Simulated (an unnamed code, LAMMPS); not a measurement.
# Glassy 68SiO2-15Al2O3-10K2O-8MnO (mol %) (129 atoms) in motion, part 3 of 3

Wanted: a short trajectory of glassy 68SiO2-15Al2O3-10K2O-8MnO (mol %) (129 atoms) with its pair distributions.

unnamed code; Kohn-Sham DFT, RPBE, PAW (set soft_2), plane waves.

The cell: 27 Si, 12 Al, 8 K, 3 Mn and 79 O. The quench rate of 50 K/ps is many orders above laboratory rates. The starting topology of bonds comes from the classical model. Without a Hubbard term or exact exchange, open shells on Mn are likely too delocalised. The Brillouin zone is sampled at Γ only, in a cell whose shortest periodic width is 12 Å.

So far, density (g/cm³): step 4 (local order late in the run) 2.66.

## Step 5: Single point at the last frame (continued)

Spin density in the ac plane at fractional y = 0.245, with atoms of Si and Al and K and Mn and O within 0.2 Å of it.

Ten even steps from '0' (-5.5 e/Å³) to '9' (0.0 e/Å³), each cell a mean:
```
9999999999999999999999999999999999
9999999999999999999999999999999999
9999999999999999999999999999999999
9999999999999999999999999999999999
9999999999999999999999999999999999
9999999999999999999999999999999999
9999999999999999999999999999999999
9999999999999999999999999999999999
9999999999999999999999999999999999
9999999999999999999999999999999999
9999999999999999999999999999999999
9999999999999999999999999999999999
9999999999999999999999999999999999
9999999999999999999999999999999999
9999999999999999999999999999999999
9999999999999999999999999999999999
9999999999999999999999999999999999
9999999999999999999999999999999999
9999999999999999999999999999999999
9999999999999999999999999999999999
9999999999998679999999999999999999
9999999999996017999999999999999999
9999999999998669999999999999999999
9999999999999999999999999999999999
```
Columns run along a (12.1 Å), rows up along c (12.1 Å). Atoms in or near the plane, at fractional coordinates: Si at (0.60, 0.30), Si at (0.10, 0.48), Al at (0.28, 0.31), K at (0.50, 0.80), Mn at (0.40, 0.09), O at (0.86, 0.09), O at (0.26, 0.17), O at (0.52, 0.20), O at (0.90, 0.88).

ELF in the ac plane at fractional y = 0.245, with atoms of Si and Al and K and Mn and O within 0.2 Å of it. It is the smooth field of the valence electrons, not physical close to the nuclei.

Values, 13 rows by 16 columns, each cell a mean:
```
0.09 0.40 0.23 0.06 0.09 0.16 0.11 0.05 0.02 0.15 0.71 0.80 0.42 0.37 0.58 0.40
0.24 0.73 0.52 0.04 0.05 0.08 0.09 0.53 0.61 0.17 0.31 0.41 0.20 0.66 0.64 0.67
0.12 0.38 0.22 0.17 0.56 0.54 0.27 0.81 0.79 0.50 0.06 0.23 0.16 0.22 0.47 0.27
0.01 0.02 0.05 0.21 0.70 0.72 0.16 0.53 0.59 0.15 0.41 0.77 0.76 0.23 0.02 0.03
0.11 0.17 0.64 0.57 0.32 0.28 0.30 0.19 0.02 0.02 0.40 0.75 0.72 0.23 0.02 0.13
0.68 0.32 0.77 0.75 0.38 0.61 0.83 0.66 0.06 0.01 0.06 0.17 0.12 0.02 0.27 0.75
0.66 0.21 0.35 0.30 0.07 0.35 0.62 0.29 0.32 0.53 0.17 0.00 0.00 0.01 0.31 0.72
0.12 0.33 0.71 0.49 0.08 0.07 0.09 0.23 0.77 0.81 0.35 0.03 0.01 0.00 0.02 0.09
0.08 0.25 0.68 0.50 0.03 0.09 0.14 0.08 0.42 0.45 0.26 0.47 0.34 0.02 0.01 0.05
0.65 0.23 0.08 0.32 0.41 0.23 0.09 0.48 0.67 0.39 0.50 0.82 0.66 0.06 0.10 0.44
0.50 0.15 0.16 0.75 0.66 0.48 0.17 0.60 0.63 0.65 0.18 0.44 0.21 0.35 0.38 0.30
0.16 0.10 0.09 0.63 0.66 0.34 0.72 0.33 0.43 0.28 0.02 0.03 0.43 0.72 0.74 0.36
0.04 0.05 0.01 0.06 0.09 0.15 0.35 0.23 0.08 0.04 0.31 0.42 0.31 0.63 0.52 0.14
```
Columns run along a (12.1 Å), rows up along c (12.1 Å). Atoms in or near the plane, at fractional coordinates: Si at (0.60, 0.30), Si at (0.10, 0.48), Al at (0.28, 0.31), K at (0.50, 0.80), Mn at (0.40, 0.09), O at (0.86, 0.09), O at (0.26, 0.17), O at (0.52, 0.20), O at (0.90, 0.88).

Mean Löwdin charges: Al +1.34, K +0.90, Mn +1.28, O -0.84, Si +1.74 e (they miss 1.1 % of the electrons, so they add up to more than the cell's charge). The cell holds a total moment of -15 μB; no search proves this magnetic order the lowest.

A closer look about O125, which has 4 bonded neighbours where the commonest count for O is 3: 11 atoms, nearest first, numbered in the order of the input, with positions taken from that point.

```csv
atom,x,y,z,distance (Å),bonds,Löwdin charge (e),moment (μB),Fx,Fy,Fz (eV/Å)
O125,0.00,0.00,0.00,0.00,4,-0.86,0.00,-0.33,0.33,0.62
Si16,-0.54,-0.37,1.53,1.66,4,1.71,0.00,0.57,1.60,-0.06
Al34,1.13,1.20,-0.75,1.81,4,1.33,0.00,-0.11,-1.64,-1.04
O68,0.82,-0.31,2.47,2.62,4,-0.86,0.00,-0.39,-0.20,0.57
O100,-0.99,-1.90,1.73,2.75,3,-0.81,0.00,-0.22,-1.47,-0.53
O119,-1.83,0.61,2.03,2.80,4,-0.80,0.00,-0.01,-0.02,-0.17
K47,2.13,-1.81,0.49,2.84,8,0.90,0.00,0.21,-0.02,-0.27
O113,1.76,0.28,-2.28,2.89,3,-0.85,0.00,-0.28,1.02,1.25
O74,2.62,1.24,0.29,2.91,4,-0.92,-0.04,0.76,0.36,-0.62
O61,0.34,2.64,-1.38,3.00,3,-0.85,0.00,-0.08,-0.62,0.16
O65,-1.34,-0.88,-2.56,3.02,3,-0.81,0.00,0.17,-0.21,1.97
```

The column of bonds counts only the pairs O-Si within 2.16 Å, O-Al within 2.43 Å, O-K within 3.58 Å, O-Mn within 2.40 Å; other neighbours, such as metal atoms beside each other in a compound, aren't counted, and periodic images can show an atom twice.

## Step 6: Summary of results

```yaml
mean_temperature_second_half: 483.9 K
temperature_swing_second_half: 29.76 K
slope_of_the_conserved_energy_against_time_by_least_squares: -0.5618 meV/atom/ps
free_energy_per_atom: -720.0324 eV/atom
pressure: 5.121 GPa
r_m_s_force_component: 1.14 eV/Å
spacing_of_highest_filled_and_lowest_empty_level: 1.257 eV
wall_time_of_the_2_dft_runs: 16 min
```

What this shows: Over the second half of 57 fs the temperature averages 484 K, rising from about 455 to 510 K (means over the first and last quarter of that half). The conserved energy stays within 0.24 meV/atom, peak to peak. The mean temperature of 484 K lies well off the 300 K of the input, so the thermostat hasn't yet brought the run to equilibrium. The count of bonds goes from 234 in the first frame to 239 in the last, by one set of cutoffs: 4 pairs passed out of them and 9 came within. The run spans 0.06 ps, too short for its means to be equilibrium values. Counting bonds as in the table, all Al atoms have 4, 38 % of K atoms have 9 and 59 % of O atoms have 3 bonded neighbours. Counting bonds to Si and Al alone, not to Mn, 90 % of the oxygens join two of these atoms and 6 % one; 4 % join three.

Between filled and empty levels lie 1.26 eV (at Γ alone); a semilocal functional tends to put such gaps too low. In a disordered cell it changes from sample to sample, and tail or defect levels can set it. The cell holds a total moment of -15 μB; no search proves this magnetic order the lowest.

Caveats: The network of bonds at the start is that of the classical potential that made the cell; in DFT 4 of its 234 bonded pairs passed out of the cutoffs and 9 came within them. The run was spin polarised, started with 3 parallel moments, ending at -15.0 μB in the cell; that starting order needn't be the real material's, and it bears on forces, charges and levels. The stress is far from hydrostatic: its diagonal is 6.5, 5.6, 3.2 GPa, compression counted positive. With open d shells in the cell, the gap can be one between d levels of these ions, not the gap of the host. The pressure of 5.1 GPa is that of one thermal frame at a volume set beforehand, without the kinetic term.

Wall times in the study that this comes from, which may hold more runs than are used here (K8Mn3Al12Si27O79, 129 atoms), on shared hosts:

| program | run | level | k-mesh | cutoff | hardware | wall time |
| --- | --- | --- | --- | --- | --- | --- |
| unnamed code | dynamics of 57 steps | RPBE, spin-polarised | 1×1×1 | 420 eV | 8 threads of Arm Neoverse V2 | 15 min |
| unnamed code | SCF and DOS | RPBE, spin-polarised | 1×1×1 | 420 eV | 8 threads of Arm Neoverse V2 | 64 s |

[Logs are printed without paths, hosts, clocks, repeated set-up lines and the standing remarks that a program may print on its own settings, such as how far it seeks lower states.]

[Hosts, paths, dates, database ids (printed as entryN), source tags and the programs' standing remarks are cut or masked in the printed files.]
